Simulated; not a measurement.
# The stack of 2H-WSSe under 1T-HfO2, shifted by two thirds of the diagonal under a gate

How does the stack of 2H-WSSe under 1T-HfO2, shifted by two thirds of the diagonal take up charge from its gate?

Program: an electronic-structure code. Level of theory: plane-wave DFT, PBEsol-D3(BJ), built-in PAW. Results are calculated unless marked as measured.

## Step 1: Starting point

The cell holds 6 atoms: 1 Se, 1 W, 1 S, 2 O and 1 Hf. Its edges and angles: a = 3.245 Å, b = 3.245 Å, c = 49.173 Å, α = 90.0°, β = 90.0°, γ = 120.0°. Regions: layer 1: 2H-WSSe, 3 atoms (1 Se, 1 W and 1 S); layer 2: 1T-HfO2, 3 atoms (2 O and 1 Hf). Vacuum lies along c.

## Step 2: Relaxation

The starting cell is a guess, so the in-plane lattice and the atoms are relaxed first, with the slab cut off from its images along the normal.

input.yaml

```yaml
crystal:
  lattice:
    - [3.245, 0.0, 0.0]
    - [-1.6225, 2.8102524353, 0.0]
    - [0.0, 0.0, 49.1734036856]
  atoms:
    - { symbol: Se, position: [0.3333333333, 0.6666666667, 0.4077407399] }
    - { symbol: W, position: [0.0, 0.0, 0.4465975159] }
    - { symbol: S, position: [0.3333333333, 0.6666666667, 0.4810489215] }
    - { symbol: O, position: [0.3333333333, 0.6666666667, 0.5410407012] }
    - { symbol: Hf, position: [0.6666666667, 0.3333333333, 0.5666499806] }
    - { symbol: O, position: [0.0, 0.0, 0.5922592601] }
  periodic: [true, true, false]
kpoints:
  mp_grid: { grid: [12, 12, 1] }
hamiltonian:
  xc: pbesol
  dispersion: d3bj
scf:
  occupations: { method: fermi_dirac, width: 0.05 }
  convergence: { dr2_threshold: 1.0e-09 }
relax:
  f_tol: 0.004
  max_steps: 90
  cell: {}
output:
  write_potential: true
  write_density: true
  volumetric_format: npy
```

On the command line:

```
dft run input.yaml --threads 4 --pin off --max-ram 12288MiB --backend cpu --events-out ev --progress --plain --runs-dir out
```

Numbers of over 12 decimals in the logs are rounded to 6 here.

The log of the run:

```text
Warning: relax.cell: scf.convergence.dr2_threshold = 1e-9 eV is looser than the 1.64928173455e-10 eV advised for a relaxation that steers and ends on the stress (1e-10 eV for each atom of the cell: 6, times the square of relax.cell.stress_2d_tol = 0.05 N/m over 19.1 Å (the atoms' height at the walk's start and 5 Å past either face), 2.621e-2 GPa, over a crystal's default 0.05). What an SCF threshold leaves in a stress goes as its square root, and in the free energy as the threshold itself, and one threshold admits the most on a small cell: [figures from the program's tests cut] Set scf.convergence.dr2_threshold to 1.64928173455e-10 eV or tighter. [rest of the remark cut]
Engine: dft, x86_64-unknown-linux-gnu
Pseudopotentials: kind: paw
Pseudopotential: Se, paw, valence charge 16, recommended cutoff 420 eV (normal), Se.paw
Pseudopotential: W, paw, valence charge 14, recommended cutoff 420 eV (normal), W.paw
Pseudopotential: S, paw, valence charge 6, recommended cutoff 420 eV (normal), S.paw
Pseudopotential: O, paw, valence charge 6, recommended cutoff 420 eV (normal), O.paw
Pseudopotential: Hf, paw, valence charge 26, recommended cutoff 420 eV (normal), Hf.paw
Functional definition: PBEsol
  exchange = pbesol_x
  correlation = pbesol_c
Crystal: 6 atoms, lattice volume = 448.426 Å³
Basis set: ecut = 420 eV, 8925 PW (Γ), exchange–correlation on 48×48×720 points (8 copies of the dense FFT grid, shifted against one another)
Bands: 45, of which v1, the nominal top of the filled ones, is band 37 counted from 1 (36 counted from 0)
Symmetry: 6 space group operations
Space group: P3m1 (ITA 156), of the structure as read, at distance tolerance 7.7e-5 Å
k-points: 19 of 144 (time reversal used)
Non-local potential: Se, projectors of the file, l = 0: 2, l = 1: 2, l = 2: 3, l = 3: 1
Non-local potential: W, projectors of the file, l = 0: 3, l = 1: 2, l = 2: 2, l = 3: 1
Non-local potential: S, projectors of the file, l = 0: 2, l = 1: 2, l = 2: 2
Non-local potential: O, projectors of the file, l = 0: 2, l = 1: 2, l = 2: 1
Non-local potential: Hf, projectors of the file, l = 0: 3, l = 1: 2, l = 2: 2, l = 3: 3
PAW form: soft (Blöchl's): semilocal exchange-correlation on the pseudo side does not see the compensation charge
PAW frozen core: Se, regenerated for the run's functional, and the local potential with it (the file was generated under x = pbe(κ = 0.804, μ = 0.219515), c = pbe(β = 0.066725))
PAW frozen core: W, regenerated for the run's functional, and the local potential with it (the file was generated under x = pbe(κ = 0.804, μ = 0.219515), c = pbe(β = 0.066725))
PAW frozen core: S, regenerated for the run's functional, and the local potential with it (the file was generated under x = pbe(κ = 0.804, μ = 0.219515), c = pbe(β = 0.066725))
PAW frozen core: O, regenerated for the run's functional, and the local potential with it (the file was generated under x = pbe(κ = 0.804, μ = 0.219515), c = pbe(β = 0.066725))
PAW frozen core: Hf, regenerated for the run's functional, and the local potential with it (the file was generated under x = pbe(κ = 0.804, μ = 0.219515), c = pbe(β = 0.066725))
PAW one-centre angular grid: Se, 590 points (default); XC on 64 Gauss nodes
PAW one-centre angular grid: W, 590 points (default); XC on 64 Gauss nodes
PAW one-centre angular grid: S, 110 points (default); XC on 64 Gauss nodes
PAW one-centre angular grid: O, 110 points (default); XC on 64 Gauss nodes
PAW one-centre angular grid: Hf, 590 points (default); XC on 64 Gauss nodes
Initial density: superposition of atomic densities (neutral atoms: chi_scale 0, normalization atom), corrected by the library's trained network
Initial wavefunctions: pseudopotential atomic-orbital guess
Functional: x = pbesol(κ = 0.804, μ = 0.123457), c = pbesol(β = 0.046)
SCF iter   1: F=—  HF=-33291.661449 eV  |F-HF|=—  |Δ(HF+E_count)|=         —  Δρ=7.77e-3  dr2=1.42e0  ethr=1.77e-3  ⟨swp⟩=14.1  Hψ=5429  notcnv=0  defer=1
preconditioner: auto → Resta (q_TF=auto, 2.021 Å⁻¹)  ε∞=2.3  [insulator: Δε(μ)=1.272 eV  Ē_g=10.812 eV  σ=0.050 eV  W_gap=1.00  n_scr=30 (ndim 8)  ℏωp=12.1 eV  f_vac=0.750  D(μ)=0.00/eV (n_scr^D=0)  ε∞_Penn≈2.3  vacuum switching on, ρ_ref=8.5e-3 e/Å³]
SCF iter   2: F=—  HF=-33291.973653 eV  |F-HF|=—  |Δ(HF+E_count)|=   3.12e-1  Δρ=1.20e-2  dr2=1.57e1  ethr=1.77e-3  ⟨swp⟩=4.3  Hψ=1757  notcnv=0  defer=34  recentre
preconditioner: auto → LDOS  [metal: Δε(μ)=0.016 eV  Ē_g=11.408 eV  σ=0.050 eV  W_gap=0.08  n_scr=30 (ndim 8)  ℏωp=12.1 eV  f_vac=0.750  D(μ)=4.20/eV (n_scr^D=20)  β→1.0]
SCF iter   3: F=—  HF=-33291.561391 eV  |F-HF|=—  |Δ(HF+E_count)|=   4.12e-1  Δρ=3.33e-3  dr2=4.08e-1  ethr=1.77e-3  ⟨swp⟩=4.1  Hψ=1544  notcnv=0  defer=33
SCF iter   4: F=—  HF=-33291.527825 eV  |F-HF|=—  |Δ(HF+E_count)|=   3.36e-2  Δρ=2.37e-3  dr2=4.16e-1  ethr=5.52e-4  ⟨swp⟩=3.3  Hψ=1533  notcnv=0  defer=21
SCF iter   5: F=—  HF=-33291.513023 eV  |F-HF|=—  |Δ(HF+E_count)|=   1.48e-2  Δρ=1.51e-3  dr2=9.68e-2  ethr=5.52e-4  ⟨swp⟩=2.9  Hψ=1257  notcnv=0  defer=21
SCF iter   6: F=—  HF=-33291.501481 eV  |F-HF|=—  |Δ(HF+E_count)|=   1.15e-2  Δρ=5.68e-4  dr2=3.52e-2  ethr=1.31e-4  ⟨swp⟩=2.8  Hψ=1336  notcnv=0  defer=21
SCF iter   7: F=—  HF=-33291.493954 eV  |F-HF|=—  |Δ(HF+E_count)|=   7.53e-3  Δρ=6.53e-4  dr2=4.40e-3  ethr=4.76e-5  ⟨swp⟩=2.7  Hψ=1375  notcnv=0  defer=22
SCF iter   8: F=—  HF=-33291.494300 eV  |F-HF|=—  |Δ(HF+E_count)|=   3.46e-4  Δρ=4.42e-4  dr2=1.43e-2  ethr=5.94e-6  ⟨swp⟩=2.8  Hψ=1488  notcnv=0  defer=22  recentre
SCF iter   9: F=—  HF=-33291.493896 eV  |F-HF|=—  |Δ(HF+E_count)|=   4.03e-4  Δρ=2.33e-4  dr2=3.05e-3  ethr=5.94e-6  ⟨swp⟩=2.7  Hψ=1167  notcnv=0  defer=22
SCF iter  10: F=—  HF=-33291.493538 eV  |F-HF|=—  |Δ(HF+E_count)|=   3.58e-4  Δρ=9.08e-5  dr2=2.90e-4  ethr=4.12e-6  ⟨swp⟩=2.3  Hψ=1181  notcnv=0  defer=20
SCF iter  11: F=—  HF=-33291.493515 eV  |F-HF|=—  |Δ(HF+E_count)|=   2.34e-5  Δρ=3.55e-5  dr2=4.90e-6  ethr=3.92e-7  ⟨swp⟩=2.6  Hψ=1308  notcnv=0  defer=19
SCF iter  12: F=—  HF=-33291.493374 eV  |F-HF|=—  |Δ(HF+E_count)|=   1.41e-4  Δρ=1.68e-5  dr2=1.44e-5  ethr=6.62e-9  ⟨swp⟩=3.4  Hψ=1946  notcnv=0  defer=19
SCF iter  13: F=—  HF=-33291.493374 eV  |F-HF|=—  |Δ(HF+E_count)|=   6.25e-7  Δρ=7.74e-6  dr2=3.54e-7  ethr=6.62e-9  ⟨swp⟩=2.8  Hψ=1375  notcnv=0  defer=19
SCF iter  14: F=—  HF=-33291.493374 eV  |F-HF|=—  |Δ(HF+E_count)|=   1.27e-7  Δρ=3.95e-6  dr2=6.82e-7  ethr=4.78e-10  ⟨swp⟩=3.6  Hψ=2031  notcnv=0  defer=19
[...]
relax step   3: F+E_penalty+E_count = -33293.60960416 eV  Δ(F+E_penalty+E_count) = -2.064e-1 eV  max|allowed force component| = 7.268e-1 eV/Å  Δτ_max = 0.1903 Å  P = +5.420 N/m  Ω = 428.819 Å³  energy of the carried Pulay correction = +8.563e-3 eV  fix = [c, alpha, beta]  reactions: c +0.000 N/m  (15 SCF iters, accepted)
[...]
relax step   4: F+E_penalty+E_count = -33293.64159779 eV  Δ(F+E_penalty+E_count) = -3.199e-2 eV  max|allowed force component| = 1.313e-1 eV/Å  Δτ_max = 0.1270 Å  P = -0.857 N/m  Ω = 436.713 Å³  energy of the carried Pulay correction = +5.070e-3 eV  fix = [c, alpha, beta]  reactions: c -0.000 N/m  (15 SCF iters, accepted)
[...]
relax step   5: F+E_penalty+E_count = -33293.64672895 eV  Δ(F+E_penalty+E_count) = -5.131e-3 eV  max|allowed force component| = 3.230e-2 eV/Å  Δτ_max = 0.0963 Å  P = -0.281 N/m  Ω = 435.454 Å³  energy of the carried Pulay correction = +5.623e-3 eV  fix = [c, alpha, beta]  reactions: c -0.000 N/m  (14 SCF iters, accepted)
[...]
relax step   6: F+E_penalty+E_count = -33293.64780320 eV  Δ(F+E_penalty+E_count) = -1.074e-3 eV  max|allowed force component| = 1.022e-2 eV/Å  Δτ_max = 0.0253 Å  P = +0.084 N/m  Ω = 434.973 Å³  energy of the carried Pulay correction = +5.835e-3 eV  fix = [c, alpha, beta]  reactions: c +0.000 N/m  (12 SCF iters, accepted)
[...]
relax step   7: F+E_penalty+E_count = -33293.64777431 eV  Δ(F+E_penalty+E_count) = +2.889e-5 eV  max|allowed force component| = 1.041e-3 eV/Å  Δτ_max = 0.0066 Å  P = +0.002 N/m  Ω = 435.130 Å³  energy of the carried Pulay correction = +5.765e-3 eV  fix = [c, alpha, beta]  reactions: c +0.000 N/m  (10 SCF iters, accepted)
[...]
relax step   8: F+E_penalty+E_count = -33293.64284901 eV  Δ(F+E_penalty+E_count) = +4.925e-3 eV  max|allowed force component| = 1.129e-3 eV/Å  Δτ_max = 0.0000 Å  P = -0.103 N/m  Ω = 435.130 Å³  fix = [c, alpha, beta]  reactions: c -0.000 N/m  stress off target by 1.03e-1 N/m on what of the cell is left free  SCF on the basis re-selected at this cell (its energy is not comparable with the rows above)  (7 SCF iters)
[...]
relax step   9: F+E_penalty+E_count = -33293.64298973 eV  Δ(F+E_penalty+E_count) = -1.407e-4 eV  max|allowed force component| = 2.451e-3 eV/Å  Δτ_max = 0.0014 Å  P = +0.009 N/m  Ω = 434.848 Å³  energy of the carried Pulay correction = +1.255e-4 eV  fix = [c, alpha, beta]  reactions: c +0.000 N/m  (8 SCF iters, accepted)
iter 1 solved again at ethr=2.28e-7 eV; its pass at ethr=3.10e-3 eV (dr2=1.69e-4 eV) is discarded
SCF iter   1: F=—  HF=-33293.642997 eV  |F-HF|=—  |Δ(HF+E_count)|=         —  Δρ=2.16e-6  dr2=6.29e-9  ethr=2.28e-7  ⟨swp⟩=6.7  Hψ=10186  notcnv=0
eigensolver tolerance schedule: the retry pair's looser diagonalisation over-reported the residual by 26882.48 of it (diagonalisation noise at an unbounded share of the residual, at the tolerance the schedule requests for it); recorded, not acted on — ethr = c·dr2/N_el stays at c = 1.0e-1
preconditioner: auto → Resta (q_TF=auto, 2.031 Å⁻¹)  ε∞=2.1  [insulator: Δε(μ)=1.824 eV  Ē_g=11.879 eV  σ=0.050 eV  W_gap=1.00  n_scr=30 (ndim 8)  ℏωp=12.3 eV  f_vac=0.763  D(μ)=0.00/eV (n_scr^D=0)  ε∞_Penn≈2.1  vacuum switching on, ρ_ref=1.0e-2 e/Å³]
SCF iter   2: F=—  HF=-33293.642873 eV  |F-HF|=—  |Δ(HF+E_count)|=   1.24e-4  Δρ=1.22e-6  dr2=7.29e-9  ethr=8.49e-12  ⟨swp⟩=7.7  Hψ=4380  notcnv=0
SCF iter   3: F=-33293.642873 eV  HF=-33293.642873 eV  |F-HF|=2.18e-10  |Δ(HF+E_count)|=  4.51e-10  Δρ=8.00e-7  dr2=9.09e-10  ethr=1.35e-12  ⟨swp⟩=19.8  Hψ=9045  notcnv=0
SCF 10 converged in 3 iterations: F = -33293.642873 eV  dr2 = 9.09e-10
relax step  10: F+E_penalty+E_count = -33293.64287264 eV  Δ(F+E_penalty+E_count) = +1.171e-4 eV  max|allowed force component| = 2.433e-3 eV/Å  Δτ_max = 0.0000 Å  P = +0.008 N/m  Ω = 434.848 Å³  fix = [c, alpha, beta]  reactions: c +0.000 N/m  stress off target by 7.72e-3 N/m on what of the cell is left free  SCF on the basis re-selected at this cell (its energy is not comparable with the rows above)  (3 SCF iters)
basis re-selected at this cell: Δ(F+E_penalty+E_count) = +1.171e-4 eV, ΔP = -0.001 N/m vs the last step (what re-selecting the basis moved, of the pressure what is left beyond the Pulay correction that the steps carried, after the strain that the cell walked since its last selection, with what the two solves' SCF thresholds leave and, on support functions, any second-order correction that the steps lacked; it is no m [...]
WARN: The output density's exchange-correlation potential varies sharply where the density is thin. Do not read a vacuum level from v_tot or v_xc, or from such a field of the output density. On a cell that repeats whose density bears no net charge and no dipole along the vacuum's axis use v_es (v_loc + v_h of the components); under efield.dipole_correction with no amplitude use v_es + v_field, which holds any externa [...]
SCF converged after 3 iterations
Free energy (F): -33293.642873 eV
Harris-Foulkes:  -33293.642873 eV  (|F-HF|=2.18e-10)
Internal energy: -33293.642873 eV  (E = F + TS)
E sigma→0 (E₀):  -33293.642873 eV
Fermi energy:    -4.500404 eV
--- Per-component energies (eV) ---
  E_band       = -1948.749273
  E_kinetic    = 1451.161355
  E_local      = -492589.465440  (includes V_loc(G=0)·N_el)
  E_nonlocal   = -1700.759028
  E_hartree    = 245167.521431
  E_xc         = -909.409719
  E_vxc        = -878.725798  (∫ρ·V_xc dr)
  E_paw        = -18000.478290  (= ΣΔE_a)
  E_vpaw       = 1433.992412  (= ΣTr[D̂ρ^β])
  E_aug_tail   = 0.004267  (compensation charges beyond the density's cutoff)
  E_ewald      = 233286.526752
  E_disp       = -1.358059  (pairwise vdW)
  E_core_change = 2.613859  (= ΣΔE_core)
  E_smearing   = -0.000000  (= −TS)
  E_closure    = -0.000000  (closes the sum)
  Σ components = -33293.642873   (vs F -33293.642873, Δ=0.00e0)
--- Forces (eV/Å), atoms counted from 1 ---
  atom   1  Se     0.00000000    -0.00000000     0.00243079
  atom   2  W      0.00000000     0.00000000    -0.00050502
  atom   3  S      0.00000000     0.00000000    -0.00218750
  atom   4  O      0.00000000     0.00000000     0.00196461
  atom   5  Hf     0.00000000     0.00000000     0.00028914
  atom   6  O      0.00000000    -0.00000000    -0.00200403
  max |Σ_I F_I| component: 1.20e-5 eV/Å
--- 2D stress c σ (N/m, compression-positive) ---
        0.007721      -0.000000       0.000000
        0.000000       0.007721       0.000000
        0.000000       0.000000       0.000000
  P = ½ c Tr σ = 0.0077 N/m
--- Band table (eV; the first three rows and the last of 19) ---
  k-point 0: bands = [... 33 lower, -7.5972, -6.5900, -6.5900, -5.4801, -2.4935, -2.4935, -2.3125, -2.3125, ... 4 higher]
  k-point 1: bands = [... 33 lower, -7.7359, -6.7506, -6.6118, -5.5153, -2.5357, -2.4987, -2.4304, -2.3167, ... 4 higher]
  k-point 2: bands = [... 33 lower, -7.8273, -7.0265, -6.7713, -5.7463, -3.1315, -2.6204, -2.5037, -2.4571, ... 4 higher]
  k-point 18: bands = [... 33 lower, -8.7325, -8.3733, -7.6875, -5.3872, -3.5138, -2.6125, -2.2286, -1.4587, ... 4 higher]
  the weakly bound empty levels are not read free of the cell's end (no_gap_told)
--- Relaxed structure (8 steps of the walk, 8 accepted, 2 SCFs on fresh bases) ---
  F+E_penalty+E_count = -33293.64287264 eV   max|allowed force component| = 2.433e-3 eV/Å   (the final SCF, on the basis selected at the relaxed cell)
  cell:  # Å, volume = 434.8484 Å³
    - [3.195498, -3.6639209666957655e-18, 0]
    - [-1.597749, 2.767382, 0]
    - [0, 0, 49.1734036856]
  atoms:
    - { symbol: Se, position: [0.333333, 0.666667, 0.413937] }
    - { symbol: W, position: [-1.2335811382928805e-17, -3.083952846216892e-17, 0.448653] }
    - { symbol: S, position: [0.333333, 0.666667, 0.479814] }
    - { symbol: O, position: [0.333333, 0.666667, 0.544528] }
    - { symbol: Hf, position: [0.666667, 0.333333, 0.564279] }
    - { symbol: O, position: [-1.2335811382930597e-17, -3.083952846217119e-17, 0.584126] }
```

Run time: 3.1 min. Hardware: 4 threads of Intel Xeon Platinum 8259CL at 2.50GHz (Skylake/Cascade Lake), shared host; peak memory 1.1 GiB; 12 min of CPU time.

Relaxation path:

| step | energy less that of the first step (eV) | largest force component (eV/Å) | volume (Å³) |
| --- | --- | --- | --- |
| 1 | 0.0000 | 4.3285 | 448.43 |
| 2 | -1.9098 | 1.7587 | 442.05 |
| 3 | -2.1162 | 0.7268 | 428.82 |
| 4 | -2.1482 | 0.1313 | 436.71 |
| 5 | -2.1534 | 0.0323 | 435.45 |
| 6 | -2.1544 | 0.0102 | 434.97 |
| 7 | -2.1544 | 0.0010 | 435.13 |
| 8* | -2.1495 | 0.0011 | 435.13 |
| 9 | -2.1496 | 0.0025 | 434.85 |
| 10* | -2.1495 | 0.0024 | 434.85 |

Relaxation steps marked * repeat the geometry before them on a plane-wave basis chosen anew for their cell, so energy and pressure can jump there.

Forces are held to the 6 operations that the run works with; a distortion that breaks them can't arise in this run.

| cell as run | before | after | change |
| --- | --- | --- | --- |
| a (Å) | 3.245 | 3.195 | -1.5 % |
| b (Å) | 3.245 | 3.195 | -1.5 % |

The atoms that moved most (Å, along periodic axes as changes of fractional coordinates times the final cell, across vacuum about the mean position):

| atom | dx | dy | dz | length |
| --- | --- | --- | --- | --- |
| O6 | 0.000 | 0.000 | -0.400 | 0.400 |
| Se1 | 0.000 | 0.000 | 0.305 | 0.305 |
| O4 | 0.000 | 0.000 | 0.171 | 0.171 |
| Hf5 | 0.000 | 0.000 | -0.117 | 0.117 |
| W2 | 0.000 | 0.000 | 0.101 | 0.101 |
| S3 | 0.000 | 0.000 | -0.061 | 0.061 |

Final coordinates:

```xyz
6
Lattice="3.1955 0.0000 0.0000 -1.5977 2.7674 0.0000 0.0000 0.0000 49.1734" Properties=species:S:1:pos:R:3
Se    0.0000    1.8449   20.3547
W     0.0000    0.0000   22.0618
S     0.0000    1.8449   23.5941
O     0.0000    1.8449   26.7763
Hf    1.5977    0.9225   27.7475
O     0.0000    0.0000   28.7234
```

The lattice constant a goes from 3.245 to 3.195 Å.

[end of part 1 of 3]

[Logs are printed without paths, hosts, clocks, repeated set-up lines and the standing remarks that a program may print on its own settings, such as how far it seeks lower states.]

[Hosts, paths, dates, database ids (printed as entryN), source tags and the programs' standing remarks are cut or masked in the printed files.]

[Maps of the electrostatic potential energy from the program leave out the sawtooth potential of an applied field or a dipole correction, so their vacuum need not be flat; planar profiles and work functions include it.]
